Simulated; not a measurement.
# Simulated STM of 1T-ZrSSe, 2 layers, AB, part 2 of 2

Aim: Tersoff-Hamann images and vacuum spectra of 1T-ZrSSe, 2 layers, AB.

Plane-wave DFT, r2SCAN-D4, built-in PAW (the session's first sound run).

So far. Step 2 (Relaxation): The gap is 0.96 eV. Step 3 (Band densities for the images): Over the biases and setpoints the corrugation runs from 0.084 to 0.62 Å.

### 4. The same run with other settings

A run with a changed input: it repeats the earlier run that gave the images with kpoints.mp_grid.grid from [18, 18, 1] to [5, 5, 1]; its output block differs too.

Input file input.yaml:

```yaml
crystal:
  lattice:
    - [3.74, 0.0, 0.0]
    - [-1.87, 3.2389350102, 0.0]
    - [0.0, 0.0, 26.6545155593]
  atoms:
    - { symbol: Se, position: [0.6666666667, 0.3333333333, 0.3263378316] }
    - { symbol: Zr, position: [0.0, 0.0, 0.3869682512] }
    - { symbol: S, position: [0.3333333333, 0.6666666667, 0.4387802074] }
    - { symbol: Se, position: [0.0, 0.0, 0.5613566074] }
    - { symbol: Zr, position: [0.3333333333, 0.6666666667, 0.6220067587] }
    - { symbol: S, position: [0.6666666667, 0.3333333333, 0.6738209552] }
kpoints:
  mp_grid: { grid: [5, 5, 1] }
hamiltonian:
  xc: r2scan
  dispersion: d4
scf:
  occupations: { method: fermi_dirac, width: 0.05 }
  convergence: { dr2_threshold: 1.0e-09 }
  n_extra_bands: 13
efield:
  axis: 3
  dipole_correction: true
  ramp_position: 0.97
  ramp_width: 0.06
output:
  band_densities: [{ e_range: [-2.0, 0] }, { e_range: [0, 2.0] }]
  write_potential: true
  write_density: true
  volumetric_format: npy
```

Launch:

```console
> dft run input.yaml --threads 4 --pin off --max-ram 6144MiB --backend cpu --events-out ev --progress --plain --runs-dir out
```

Run time: 36 s. Hardware: 4 threads of Arm Neoverse N1, shared host; peak memory 1.3 GiB.

```tsv
quantity	this run	earlier run	difference
dipole along the normal (e·Å)	0.01370	0.01239	0.0013
decay constant at -2 V (Å⁻¹)	1.428	1.427	0.0011
corrugation at -2 V, setpoint from 3.5 Å (Å)	0.3835	0.3764	0.0071
decay constant at +2 V (Å⁻¹)	1.162	1.224	-0.061
corrugation at +2 V, setpoint from 3.5 Å (Å)	0.3808	0.3787	0.0021
```

What moves beyond 0.01 in its unit (for the dipole 0.5 % and 5e-5 e·Å, for corrugations under 0.1 Å a tenth of their size): dipole along the normal (+0.00131 e·Å) and decay constant at +2 V (-0.0612 Å⁻¹).

The change shows in the results, which are not taken further.

### 5. The same run with other settings

Another changed input: it repeats the earlier run that gave the images with scf.eigensolver.kind to davidson and basis.precision to f64; its output block differs too.

Changes to input.yaml since step 4:

```diff
@@ -13,3 +13,3 @@
 kpoints:
-  mp_grid: { grid: [5, 5, 1] }
+  mp_grid: { grid: [18, 18, 1] }
 hamiltonian:
@@ -21,2 +21,3 @@
   n_extra_bands: 13
+  eigensolver: { kind: davidson }
 efield:
@@ -31 +32,3 @@
   volumetric_format: npy
+basis:
+  precision: f64
```

Elapsed: 3.5 min, on 4 threads; peak memory 1.6 GiB.

Tip height over the top atom over a1 and a2. Constant current at the density 1.088e-05 e/Å^3, sample bias -2 V.

Ten even steps from '0' (3.30 Å) to '9' (3.68 Å), each cell a mean:
```
111222333444445544444333222111
112222233333344333333222221111
222222222222222222222222222222
222222221111111112222222233333
333222111110011111222333333333
433322110000000112233344444444
443322100000001122344555555555
544322100000011233455666666665
554322100000122345566777777766
554322100011234456677888887776
654322111112345567788888888776
654322111223456678899999988876
544322112234566788999999998776
543322223345667889999999988776
443222233456678899999999988765
433222234456778899999999887665
332222334566788999999998876654
322222344566788899998887765543
221222344566778888888777655433
111122344566777777777666544322
111122344556666777666554433221
111122334455566666555443322211
```
Columns: a1 from 0 to 0.967; rows upwards: a2 from 0 to 0.967.

Tip height over the top atom over a1 and a2. Constant current at the density 1.537e-05 e/Å^3, sample bias +2 V.

Ten even steps from '_' (3.30 Å) to '@' (3.68 Å), each cell a mean:
```
----------------============================----------------
------------------------------------------------------------
------------::::::::::::::::::::::::::::::------------------
--------::::::::..................::::::::----------========
==------::::........________........::::------==============
====----::::....______________....::::----======++++++++++==
====----::....______________....::::--====++++++********++++
++====--::....____________....::----==++++****************++
++====--::....__________....::--==++++****##############****
++++==--::....________..::::--==++****####%%%%%%%%%%######**
++++==--::............::----==++**####%%%%%%%%%%%%%%%%####**
++====--::::......::::--==++****##%%%%%%@@@@@@@@@@%%%%####**
++====--::::::::::::--==++****##%%%%@@@@@@@@@@@@@@%%%%####**
++==----::::::::----==++****##%%%%@@@@@@@@@@@@@@@@%%%%##****
++==----::::::----==++****##%%%%@@@@@@@@@@@@@@@@@@%%####**++
====------------==++++**####%%%%@@@@@@@@@@@@@@@@%%%%##****++
==------------====++****##%%%%%%@@@@@@@@@@@@%%%%%%##****++==
------------====++++**####%%%%%%@@@@@@@@%%%%%%####****++++==
------------====++++****####%%%%%%%%%%%%%%######****++++====
----------======++++****##################******++++====----
------------====++++++**********************++++======------
------------======++++++++++******++++++++++======----------
```
Columns: a1 from 0 to 0.967; rows upwards: a2 from 0 to 0.967.

```tsv
quantity	this run	earlier run	difference
dipole along the normal (e·Å)	0.01239	0.01239	-3.5e-6
decay constant at -2 V (Å⁻¹)	1.427	1.427	1.5e-7
corrugation at -2 V, setpoint from 3.5 Å (Å)	0.3764	0.3764	5.7e-7
decay constant at +2 V (Å⁻¹)	1.224	1.224	-1.4e-5
corrugation at +2 V, setpoint from 3.5 Å (Å)	0.3787	0.3787	5.8e-6
```

Nothing in the table moves by 0.01 in its unit (for the dipole 0.5 % and 5e-5 e·Å).

### 6. What came out

- filled states, sample bias -0.8 V, setpoint the mean density at 3.5 Å: corrugation 0.084 Å, highest 0.9 Å off the nearest upper atom (S)
- filled states, sample bias -2 V, setpoint the mean density at 3.5 Å: corrugation 0.38 Å, highest over S
- filled states, sample bias -3 V, setpoint the mean density at 3.5 Å: corrugation 0.42 Å, highest over S
- empty states, sample bias +0.8 V, setpoint the mean density at 3.5 Å: corrugation 0.62 Å, highest over S
- empty states, sample bias +2 V, setpoint the mean density at 3.5 Å: corrugation 0.38 Å, highest over S
- empty states, sample bias +3 V, setpoint the mean density at 3.5 Å: corrugation 0.33 Å, highest over S

**Reading.** The bright spots lie over a point to the side of S or, by bias and height, over S in the filled states and over S in the empty states, with corrugations from 0.084 to 0.62 Å. Between 3 and 5 Å the density falls as exp(−2κz) with κ from 1.06 to 1.50 Å⁻¹, so the current drops by a factor of 8.4 to 20 per ångström. Biases count from the Fermi level of the run, which lies in the gap, so windows that don't reach a band edge give no image. The Tersoff-Hamann model takes an s-wave tip and leaves out forces between tip and sample. The in-plane cell was held at the value typed in, not relaxed. Spin-orbit coupling is left out.

[Logs are printed without paths, hosts, clocks, repeated set-up lines and the standing remarks that a program may print on its own settings, such as how far it seeks lower states.]

[Hosts, paths, dates, database ids (printed as entryN), source tags and the programs' standing remarks are cut or masked in the printed files.]
